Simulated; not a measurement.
# Squeezing and shearing random alloy of the zinc-blende GaAs-InAs line, x = 0.125 (64 atoms)

Aim: relax random alloy of the zinc-blende GaAs-InAs line, x = 0.125 (64 atoms), then change its volume and shape to read moduli from the stress.

Program: an electronic-structure code. Level of theory: Kohn-Sham DFT, PBE, PAW (set soft_2), plane waves. Results are calculated unless marked as measured.

**1. Set-up**

The cell holds 64 atoms: 28 Ga, 32 As and 4 In. Its edges and angles: a = 11.610 Å, b = 11.610 Å, c = 11.610 Å, α = 90.0°, β = 90.0°, γ = 90.0°. It derives from GaAs (zinc-blende GaAs-InAs) and InAs, repeated 2×2×2. Zinc-blende GaAs-InAs: 64 atoms, 4 of 32 Ga sites given to In at random, cell and internal coordinates interpolated linearly between the end members (Vegard's rule); not relaxed, displaced by a Gaussian of 0.02 Å. Lattice constants are starting values near those of PBE.

Limits known from the start: Only the Γ point is sampled.

**2. Single point at the start**

The forces at the start show how far the geometry lies from a minimum of this functional.

Contents of input.yaml:

```yaml
crystal:
  lattice:
    - [11.61, 0.0, 0.0]
    - [0.0, 11.61, 0.0]
    - [0.0, 0.0, 11.61]
  atoms:
    - { symbol: Ga, position: [0.0028, 0.99895, 0.99909] }
    - { symbol: As, position: [0.12315, 0.12649, 0.12104] }
    - { symbol: Ga, position: [0.00301, 0.24869, 0.25055] }
    - { symbol: As, position: [0.12457, 0.37752, 0.37145] }
    - { symbol: Ga, position: [0.24944, 0.99934, 0.25195] }
    - { symbol: As, position: [0.37311, 0.1247, 0.37349] }
    - { symbol: Ga, position: [0.25007, 0.251, 0.9981] }
    - { symbol: As, position: [0.37697, 0.37655, 0.12587] }
    - { symbol: Ga, position: [0.00155, 0.99882, 0.49979] }
    - { symbol: As, position: [0.12339, 0.12454, 0.62591] }
    - { symbol: Ga, position: [0.99881, 0.24932, 0.74882] }
    - { symbol: As, position: [0.12354, 0.37384, 0.87498] }
    - { symbol: Ga, position: [0.24808, 0.0004, 0.75286] }
    - { symbol: As, position: [0.37628, 0.12467, 0.87347] }
    - { symbol: Ga, position: [0.24871, 0.25292, 0.50009] }
    - { symbol: As, position: [0.3739, 0.37533, 0.62862] }
    - { symbol: Ga, position: [0.00021, 0.50106, 0.00052] }
    - { symbol: As, position: [0.12439, 0.62303, 0.1244] }
    - { symbol: Ga, position: [0.99964, 0.75101, 0.25145] }
    - { symbol: As, position: [0.1266, 0.87549, 0.37652] }
    - { symbol: In, position: [0.2487, 0.50216, 0.25088] }
    - { symbol: As, position: [0.37449, 0.62584, 0.37487] }
    - { symbol: Ga, position: [0.25195, 0.75262, 0.00376] }
    - { symbol: As, position: [0.37259, 0.87251, 0.12413] }
    - { symbol: Ga, position: [0.00028, 0.50151, 0.50054] }
    - { symbol: As, position: [0.12152, 0.62447, 0.62643] }
    - { symbol: Ga, position: [0.0004, 0.75131, 0.74962] }
    - { symbol: As, position: [0.12465, 0.87532, 0.87571] }
    - { symbol: In, position: [0.25034, 0.50021, 0.74884] }
    - { symbol: As, position: [0.37565, 0.62521, 0.87695] }
    - { symbol: Ga, position: [0.25207, 0.75032, 0.49935] }
    - { symbol: As, position: [0.3739, 0.87573, 0.62513] }
    - { symbol: Ga, position: [0.49941, 8.0e-05, 0.99893] }
    - { symbol: As, position: [0.6262, 0.12423, 0.12711] }
    - { symbol: Ga, position: [0.5007, 0.25102, 0.24811] }
    - { symbol: As, position: [0.62529, 0.37628, 0.37336] }
    - { symbol: Ga, position: [0.74954, 6.0e-05, 0.24763] }
    - { symbol: As, position: [0.87554, 0.12646, 0.37352] }
    - { symbol: Ga, position: [0.7506, 0.24774, 0.99993] }
    - { symbol: As, position: [0.87222, 0.37693, 0.1257] }
    - { symbol: Ga, position: [0.49996, 0.99866, 0.50219] }
    - { symbol: As, position: [0.62839, 0.1218, 0.62713] }
    - { symbol: In, position: [0.5028, 0.25058, 0.74793] }
    - { symbol: As, position: [0.62649, 0.37469, 0.87396] }
    - { symbol: Ga, position: [0.74788, 0.00095, 0.75137] }
    - { symbol: As, position: [0.87393, 0.1259, 0.87303] }
    - { symbol: In, position: [0.75138, 0.25008, 0.49968] }
    - { symbol: As, position: [0.87482, 0.3765, 0.62629] }
    - { symbol: Ga, position: [0.50091, 0.50024, 0.00013] }
    - { symbol: As, position: [0.62607, 0.6254, 0.12618] }
    - { symbol: Ga, position: [0.49947, 0.74581, 0.25179] }
    - { symbol: As, position: [0.62877, 0.87576, 0.37483] }
    - { symbol: Ga, position: [0.74976, 0.49979, 0.25003] }
    - { symbol: As, position: [0.87307, 0.62411, 0.37328] }
    - { symbol: Ga, position: [0.75043, 0.74949, 0.00085] }
    - { symbol: As, position: [0.8747, 0.8767, 0.12537] }
    - { symbol: Ga, position: [0.50377, 0.49673, 0.49889] }
    - { symbol: As, position: [0.62655, 0.62936, 0.62457] }
    - { symbol: Ga, position: [0.50008, 0.74961, 0.75229] }
    - { symbol: As, position: [0.62451, 0.87617, 0.87445] }
    - { symbol: Ga, position: [0.74781, 0.50054, 0.75087] }
    - { symbol: As, position: [0.87723, 0.62481, 0.87394] }
    - { symbol: Ga, position: [0.75097, 0.75041, 0.50048] }
    - { symbol: As, position: [0.87487, 0.877, 0.62564] }
kpoints:
  mp_grid: { grid: [1, 1, 1] }
hamiltonian:
  xc: pbe
scf:
  occupations: { method: fermi_dirac, width: 0.05 }
output:
  forces: true
```

Run with:

```console
$ dft run input.yaml --threads 4 --pin off --max-ram 8192MiB --backend cpu --events-out ev --progress --plain --runs-dir out
```

Numbers of over 12 decimals in the logs are rounded to 6 here.

The log of the run:

```text
[...]
Pseudopotentials: kind: paw
Pseudopotential: Ga, paw, valence charge 13, recommended cutoff 420 eV (normal), Ga.paw
Pseudopotential: As, paw, valence charge 15, recommended cutoff 420 eV (normal), As.paw
Pseudopotential: In, paw, valence charge 13, recommended cutoff 420 eV (normal), In.paw
[... 5 lines on functional and potentials left out ...]
Crystal: 64 atoms, lattice volume = 1564.936 Å³
Basis set: ecut = 420 eV, 30647 PW (Γ), exchange–correlation on 160×160×160 points (8 copies of the dense FFT grid, shifted against one another)
Bands: 512, of which v1, the nominal top of the filled ones, is band 448 counted from 1 (447 counted from 0)
Symmetry: 1 space group operations
Space group: P1 (ITA 1), of the structure as read, at distance tolerance 1.2e-4 Å
k-points: 1
[... 7 lines on functional and potentials left out ...]
Initial density: superposition of atomic densities (neutral atoms: chi_scale 0, normalization atom), corrected by the library's trained network
Initial wavefunctions: pseudopotential atomic-orbital guess
[...]
SCF iter   1: F=—  HF=-283726.061633 eV  |F-HF|=—  |Δ(HF+E_count)|=         —  Δρ=7.57e-4  dr2=1.12e-2  ethr=1.77e-3  ⟨swp⟩=6.0  Hψ=1691  notcnv=0  defer=34
preconditioner: auto → LDOS  [insulator: Δε(μ)=0.687 eV  Ē_g=13.634 eV  σ=0.050 eV  W_gap=0.64  n_scr=436 (ndim 8)  ℏωp=22.5 eV  f_vac=0.107  D(μ)=29.35/eV (n_scr^D=170)  ε∞_Penn≈3.7  β→1.0]
[...]
SCF iter   7: F=—  HF=-283726.032892 eV  |F-HF|=—  |Δ(HF+E_count)|=   1.55e-6  Δρ=4.59e-6  dr2=8.26e-7  ethr=7.76e-10  ⟨swp⟩=2.0  Hψ=727  notcnv=0  defer=47
SCF iter   8: F=-283726.032892 eV  HF=-283726.032892 eV  |F-HF|=2.88e-8  |Δ(HF+E_count)|=   2.78e-7  Δρ=9.09e-7  dr2=2.57e-8  ethr=1.12e-11  ⟨swp⟩=2.0  Hψ=1845  notcnv=0
SCF 1 converged in 8 iterations: F = -283726.032892 eV  dr2 = 2.57e-8
[...]
SCF converged after 8 iterations
Free energy (F): -283726.032892 eV
Harris-Foulkes:  -283726.032892 eV  (|F-HF|=2.88e-8)
Internal energy: -283725.810886 eV  (E = F + TS)
E sigma→0 (E₀):  -283725.921889 eV
Entropy (-TS):   -0.222006 eV (-3.469 meV/atom)
Fermi energy:    7.557620 eV
--- Per-component energies (eV) ---
[...]
Σ components = -283726.032892   (vs F -283726.032892, Δ=0.00e0)
--- Forces (eV/Å), atoms counted from 1 ---
  atom   1  Ga    -0.40966764     0.13470879    -0.03946593
  atom   2  As     0.34390458    -0.13069333     0.31878753
  atom   3  Ga    -0.32495620     0.15304170    -0.21223595
  atom   4  As    -0.88436186    -1.00539605     1.27328778
[...]
atom  64  As    -0.01534387    -0.07913317    -0.00502365
  max |Σ_I F_I| component: 4.59e-5 eV/Å
```

Wall time 18 s (4 threads of Arm Neoverse V2, shared host); peak memory 2.4 GiB; 69 s of CPU time.

The column dr2 measures how far the density is from self-consistency, as an energy; F and HF (Harris–Foulkes) agree once it is small.

The r.m.s. force at the start is 0.43 eV/Å.

**3. Cell and atoms relaxed**

The cell is relaxed with the atoms, since the starting lattice needn't suit this functional.

Contents of input.yaml:

```yaml
crystal:
  lattice:
    - [11.61, 0.0, 0.0]
    - [0.0, 11.61, 0.0]
    - [0.0, 0.0, 11.61]
  atoms:
    [... the 64 atom lines of step 2 ...]
kpoints:
  mp_grid: { grid: [1, 1, 1] }
hamiltonian:
  xc: pbe
scf:
  occupations: { method: fermi_dirac, width: 0.05 }
output:
  forces: true
relax:
  f_tol: 0.05
  max_steps: 150
  cell: {}
```

The log of the run:

```text
[...]
Crystal: 64 atoms, lattice volume = 1564.936 Å³
Basis set: ecut = 420 eV, 30647 PW (Γ), exchange–correlation on 160×160×160 points (8 copies of the dense FFT grid, shifted against one another)
Bands: 538, of which v1, the nominal top of the filled ones, is band 448 counted from 1 (447 counted from 0)
Symmetry: 1 space group operations
[...]
k-points: 1
[...]
SCF iter   1: F=—  HF=-283726.060729 eV  |F-HF|=—  |Δ(HF+E_count)|=         —  Δρ=7.55e-4  dr2=1.11e-2  ethr=1.77e-3  ⟨swp⟩=5.0  Hψ=1794  notcnv=0  defer=40
[...]
SCF iter   8: F=-283726.032892 eV  HF=-283726.032892 eV  |F-HF|=3.02e-8  |Δ(HF+E_count)|=   2.71e-7  Δρ=9.34e-7  dr2=2.58e-8  ethr=1.12e-11  ⟨swp⟩=3.0  Hψ=1890  notcnv=0
SCF 1 converged in 8 iterations: F = -283726.032892 eV  dr2 = 2.58e-8
[...]
relax step   1: F+E_penalty+E_count = -283726.03289182 eV  Δ(F+E_penalty+E_count) = +0.000e0 eV  max|allowed force component| = 2.129e0 eV/Å  Δτ_max = 0.0000 Å  P = +1.407 GPa  Ω = 1564.936 Å³  (8 SCF iters, dr2 threshold 1.00e-7 eV, accepted)
[...]
relax step   2: F+E_penalty+E_count = -283727.69542553 eV  Δ(F+E_penalty+E_count) = -1.663e0 eV  max|allowed force component| = 1.910e-1 eV/Å  Δτ_max = 0.1949 Å  P = +0.026 GPa  Ω = 1596.288 Å³  energy of the carried Pulay correction = -6.026e-3 eV  (8 SCF iters, dr2 threshold 6.40e-6 eV, accepted)
[...]
relax step   3: F+E_penalty+E_count = -283727.72712666 eV  Δ(F+E_penalty+E_count) = -3.170e-2 eV  max|allowed force component| = 2.434e-2 eV/Å  Δτ_max = 0.0306 Å  P = +0.007 GPa  Ω = 1596.825 Å³  energy of the carried Pulay correction = -6.128e-3 eV  (6 SCF iters, dr2 threshold 2.28e-6 eV, accepted)
[...]
relax step   4: F+E_penalty+E_count = -283727.73330096 eV  Δ(F+E_penalty+E_count) = -6.174e-3 eV  max|allowed force component| = 2.432e-2 eV/Å  Δτ_max = 0.0000 Å  P = +0.005 GPa  Ω = 1596.825 Å³  stress off target by 1.97e-2 GPa  SCF on the basis re-selected at this cell (its energy is not comparable with the rows above)  (8 SCF iters)
basis re-selected at this cell: Δ(F+E_penalty+E_count) = -6.174e-3 eV, ΔP = -0.002 GPa vs the last step (what re-selecting the basis moved, of the pressure what is left beyond the Pulay correction that the steps carried, after the strain that the cell walked since its last selection, [...]
SCF converged after 8 iterations
Free energy (F): -283727.733301 eV
[...]
Internal energy: -283727.532599 eV  (E = F + TS)
E sigma→0 (E₀):  -283727.632950 eV
Entropy (-TS):   -0.200702 eV (-3.136 meV/atom)
Fermi energy:    7.273432 eV
[...]
--- Forces (eV/Å), atoms counted from 1 ---
  atom   1  Ga    -0.00869384     0.00685563    -0.00170200
  atom   2  As    -0.00783072    -0.01251563    -0.01030143
  atom   3  Ga    -0.00208838     0.00124631     0.01510073
  atom   4  As     0.00629261    -0.00906704    -0.00220098
  atom   5  Ga     0.00756611     0.00408161     0.01052672
  atom   6  As     0.00447213    -0.00761290    -0.00979536
  atom   7  Ga    -0.00125687     0.00646194    -0.00280222
  atom   8  As     0.01176672    -0.01537313     0.02118413
  atom   9  Ga    -0.00187649     0.00655712     0.00753529
  atom  10  As    -0.00348040    -0.01035296    -0.00432846
  atom  11  Ga     0.00245834    -0.00085365     0.00775168
  atom  12  As    -0.01417091    -0.00310844    -0.01081291
  atom  13  Ga    -0.00169508     0.00403538    -0.00707240
  atom  14  As     0.00670196     0.00301280     0.00701420
[...]
atom  63  Ga    -0.00592377    -0.00919099     0.00899284
  atom  64  As     0.00732147    -0.00706762    -0.01262560
  max |Σ_I F_I| component: 1.24e-6 eV/Å
--- Stress (GPa, compression-positive) ---
       -0.003204      -0.007029       0.010382
       -0.007029       0.005308      -0.001136
        0.010382      -0.001136       0.013524
  P = ⅓ Tr σ = 0.0052 GPa (0.052 kbar)
--- Relaxed structure (3 steps of the walk, 3 accepted, 1 SCFs on fresh bases) ---
  F+E_penalty+E_count = -283727.73330096 eV   max|allowed force component| = 2.432e-2 eV/Å   (the final SCF, on the basis selected at the relaxed cell)
  cell:  # Å, volume = 1596.8250 Å³
    - [11.682345, 0.00823182, -0.00435585]
    - [0.00823182, 11.693200, 0.00417176]
    - [-0.00435585, 0.00417176, 11.689455]
  atoms:
    - { symbol: Ga, position: [-0.000127105, 1.000020, 0.999688] }
    - { symbol: As, position: [0.124874, 0.123518, 0.126083] }
    - { symbol: Ga, position: [-4.262362972928875e-5, 0.247920, 0.248605] }
    - { symbol: As, position: [0.117073, 0.368753, 0.380742] }
[...]
- { symbol: As, position: [0.874917, 0.875332, 0.624607] }
```

Wall time 77 s (4 threads); peak memory 2.5 GiB.

The relaxation converged after 3 steps, with a largest force component of 0.024 eV/Å.

**4. Single point at the relaxed geometry**

One more single point at the end of the walk gives the fuller output and checks the residual forces.

Contents of input.yaml:

```yaml
crystal:
  lattice:
    - [11.68234, 0.00823, -0.00436]
    - [0.00823, 11.6932, 0.00417]
    - [-0.00436, 0.00417, 11.68946]
  atoms:
    - { symbol: Ga, position: [0.99987, 2.0e-05, 0.99969] }
    - { symbol: As, position: [0.12487, 0.12352, 0.12608] }
    - { symbol: Ga, position: [0.99996, 0.24792, 0.2486] }
    - { symbol: As, position: [0.11707, 0.36875, 0.38074] }
    - { symbol: Ga, position: [0.25029, 0.99999, 0.25052] }
    - { symbol: As, position: [0.37524, 0.1242, 0.37398] }
    [... 52 atom lines left out ...]
    - { symbol: Ga, position: [0.50202, 0.75168, 0.75064] }
    - { symbol: As, position: [0.62547, 0.87501, 0.87643] }
    - { symbol: Ga, position: [0.75237, 0.50493, 0.75233] }
    - { symbol: As, position: [0.87587, 0.62783, 0.87551] }
    - { symbol: Ga, position: [0.75027, 0.75008, 0.50016] }
    - { symbol: As, position: [0.87492, 0.87533, 0.62461] }
kpoints:
  mp_grid: { grid: [1, 1, 1] }
hamiltonian:
  xc: pbe
scf:
  occupations: { method: fermi_dirac, width: 0.05 }
output:
  forces: true
  stress: true
  populations: true
  dos:
    method: { smearing: { sigma: 0.15 } }
    de: 0.1
    projected: { site_lists: { As: [As], Ga: [Ga], In: [In] } }
  eigenvalues: true
  write_density: true
  write_potential: true
  volumetric_format: npy
  elf: true
```

The log of the run:

```text
[...]
Crystal: 64 atoms, lattice volume = 1596.825 Å³
Basis set: ecut = 420 eV, 31311 PW (Γ), exchange–correlation on 160×160×160 points (8 copies of the dense FFT grid, shifted against one another)
Bands: 538, of which v1, the nominal top of the filled ones, is band 448 counted from 1 (447 counted from 0)
Symmetry: 1 space group operations
[...]
k-points: 1
[...]
SCF iter   1: F=—  HF=-283727.766241 eV  |F-HF|=—  |Δ(HF+E_count)|=         —  Δρ=9.36e-4  dr2=2.08e-2  ethr=1.77e-3  ⟨swp⟩=5.0  Hψ=1778  notcnv=0  defer=41
[...]
SCF iter   9: F=-283727.733302 eV  HF=-283727.733302 eV  |F-HF|=4.68e-8  |Δ(HF+E_count)|=   2.62e-8  Δρ=7.31e-7  dr2=4.83e-8  ethr=1.12e-11  ⟨swp⟩=14.0  Hψ=4076  notcnv=0
SCF 1 converged in 9 iterations: F = -283727.733302 eV  dr2 = 4.83e-8
[...]
SCF converged after 9 iterations
Free energy (F): -283727.733302 eV
[...]
Internal energy: -283727.532598 eV  (E = F + TS)
E sigma→0 (E₀):  -283727.632950 eV
Entropy (-TS):   -0.200705 eV (-3.136 meV/atom)
Fermi energy:    7.273430 eV
[...]
--- Forces (eV/Å), atoms counted from 1 ---
  atom   1  Ga    -0.00853453     0.00691368    -0.00203522
  atom   2  As    -0.00752358    -0.01302361    -0.00992614
  atom   3  Ga    -0.00252260     0.00123875     0.01528496
  atom   4  As     0.00660733    -0.00875937    -0.00213781
  atom   5  Ga     0.00744109     0.00442269     0.00998672
  atom   6  As     0.00506555    -0.00728223    -0.01001904
  atom   7  Ga    -0.00098997     0.00683347    -0.00285336
  atom   8  As     0.01167092    -0.01515015     0.02051546
  atom   9  Ga    -0.00191919     0.00707280     0.00789618
  atom  10  As    -0.00350903    -0.01040151    -0.00434929
  atom  11  Ga     0.00312315    -0.00029225     0.00763085
  atom  12  As    -0.01455322    -0.00328459    -0.01081097
  atom  13  Ga    -0.00196105     0.00427467    -0.00665758
  atom  14  As     0.00674088     0.00305816     0.00651775
[...]
atom  63  Ga    -0.00587972    -0.00909655     0.00890778
  atom  64  As     0.00702921    -0.00690316    -0.01286932
  max |Σ_I F_I| component: 1.37e-5 eV/Å
--- Stress (GPa, compression-positive) ---
       -0.003184      -0.007343       0.010174
       -0.007343       0.005310      -0.000871
        0.010174      -0.000871       0.013496
  P = ⅓ Tr σ = 0.0052 GPa (0.052 kbar)
--- Band table (eV) ---
[...]
--- Löwdin populations: 64 sites ---
  site symbol       q [e]
     0     Ga     12.9296
     1     As     15.0273
     2     Ga     12.9338
[...]
63     As     15.0283
  spilling = 0.001347 (of n_electrons = 896.000000)
```

It took 36 s on 4 threads; peak memory 2.5 GiB.

Read from the output:

```
free energy                             : -283727.7333 eV
free energy per atom                    : -4433.2458 eV/atom
SCF cycles                              : 9
pressure                                : 0.005207 GPa
r.m.s. force component                  : 0.00759 eV/Å
longest force                           : 0.02805 eV/Å
Fermi energy                            : 7.273 eV
levels partly filled by over 2 per cent : 4
spilling of the projection              : 0.001347
```

[end of part 1 of 3]

[Logs are printed without paths, hosts, clocks, repeated set-up lines and the standing remarks that a program may print on its own settings, such as how far it seeks lower states.]

[Hosts, paths, dates, database ids (printed as entryN), source tags and the programs' standing remarks are cut or masked in the printed files.]
